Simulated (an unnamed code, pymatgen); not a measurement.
## K2RbRh: calculated diffraction lines

Space group P4/mbm (no. 127), a = 7.8562 Å, c = 5.4638 Å.

| site | atom | x | y | z |
| --- | --- | --- | --- | --- |
| 2d | Rh | 0 | 1/2 | 0 |
| 2a | Rb | 0 | 0 | 0 |
| 4h | K | 1/3 | 1/6 | 1/2 |

The structure is made up (other elements in a known structure type) and was relaxed with DFT (PBE) in that symmetry; it need not be stable.

Give the powder pattern for X-rays of λ = 1.2215 Å, 2θ from 5° to 45° (lines of intensity 0.5 or more; isotropic B of 1.11 Å² (Rh), 1.08 Å² (Rb) and 1.36 Å² (K)).

```tsv
2θ (°)	d (Å)	I	hkl
12.624	5.5552	6.1	110
12.836	5.4638	19.9	001
17.890	3.9281	35.6	200
20.022	3.5134	9.2	210
22.080	3.1894	100.0	201
23.855	2.9552	11.2	211
25.405	2.7776	28.2	220
25.837	2.7319	22.2	002
28.561	2.4760	26.5	221
28.852	2.4515	1.3	112
31.336	2.2615	4.7	311
31.604	2.2428	15.5	202
32.902	2.1567	4.0	212
36.235	1.9640	5.1	400
36.550	1.9477	18.8	222
37.391	1.9054	1.3	410
38.517	1.8517	1.6	330
38.592	1.8483	18.6	401
39.187	1.8213	1.1	003
39.689	1.7991	2.0	411
40.690	1.7567	13.2	420
40.761	1.7537	0.9	331
42.839	1.6724	15.0	421
43.386	1.6523	12.5	203
44.385	1.6169	1.3	213
```

The strongest lines are 201 at 22.08°, 200 at 17.89° and 220 at 25.41°. These are simulated lines (pymatgen; kinematic powder X-ray diffraction, neutral independent atoms without anomalous dispersion, Lorentz-polarisation factor of an unpolarised beam without monochromator).

Intensity goes as |F|² × multiplicity × Lorentz-polarisation factor, with F = Σ f exp(−B s²) × Σ exp 2πi(hx + ky + lz) over the elements, s = sin θ/λ (f in electrons):

| hkl | s (Å⁻¹) | Rh: f·T × phase sum | Rb: f·T × phase sum | K: f·T × phase sum | abs F | m | LP | I |
| --- | --- | --- | --- | --- | --- | --- | --- | --- |
| 201 | 0.157 | 37.29 × (2.00) | 30.56 × (2.00) | 14.55 × (2.00) | 164.8 | 8 | 51.6 | 100.0 |
| 110 | 0.090 | 41.89 × (-2.00) | 34.04 × (2.00) | 16.85 × (-1.00) | 32.5 | 4 | 162.5 | 6.1 |
| 200 | 0.127 | 39.39 × (2.00) | 32.17 × (2.00) | 15.59 × (-2.00) | 111.9 | 4 | 79.8 | 35.6 |

For 201, |F| is 85 % of what all atoms in phase would give; for 110 it is 15 %.

Predict the lines for neutrons of λ = 1.594 Å, 5° to 55° (lines of intensity 1 or more), with no thermal factor.

```csv
2θ (°),d (Å),I,hkl
16.775,5.4638,8.2,001
23.413,3.9281,23.4,200
23.612,3.8954,4.9,111
26.223,3.5134,13.2,210
28.942,3.1894,100.0,201
31.293,2.9552,18.9,211
33.350,2.7776,30.3,220
33.924,2.7319,27.7,002
37.424,2.4843,5.3,310
37.554,2.4760,27.6,221
41.270,2.2615,2.3,311
41.631,2.2428,16.0,202
43.376,2.1567,10.4,212
47.882,1.9640,6.3,400
48.309,1.9477,31.3,222
49.453,1.9054,4.2,410
50.987,1.8517,2.5,330
51.090,1.8483,36.0,401
51.396,1.8380,6.1,312
51.903,1.8213,1.0,003
52.590,1.7991,7.5,411
53.962,1.7567,26.1,420
54.060,1.7537,8.7,331
54.842,1.7306,1.1,113
```

The strongest lines are 201 at 28.94°, 401 at 51.09° and 222 at 48.31°. Calculated with pymatgen: kinematic powder neutron diffraction, constant wavelength, bound coherent scattering lengths of natural elements, Lorentz factor 1/(sin² θ cos θ), nuclear scattering alone.

Scattering powers: Rh Z = 45, b = 5.88 fm, Rb Z = 37, b = 7.09 fm and K Z = 19, b = 3.67 fm.

Run times and hardware (K2RbRh), all on 4 threads of Arm Neoverse V2, shared host:

| program | run | level | atoms | k-mesh | cutoff | wall time |
| --- | --- | --- | --- | --- | --- | --- |
| pymatgen | X-ray powder pattern | – | – | – | – | 1.4 s |
| pymatgen | neutron powder pattern | – | – | – | – | 1.2 s |
| unnamed code | cell relaxation | PBE | 8 | 4×4×5 | 420 eV | 17 s |

[Logs are printed without paths, hosts, clocks, repeated set-up lines and the standing remarks that a program may print on its own settings, such as how far it seeks lower states.]

[A formula made up here can match a known compound.]
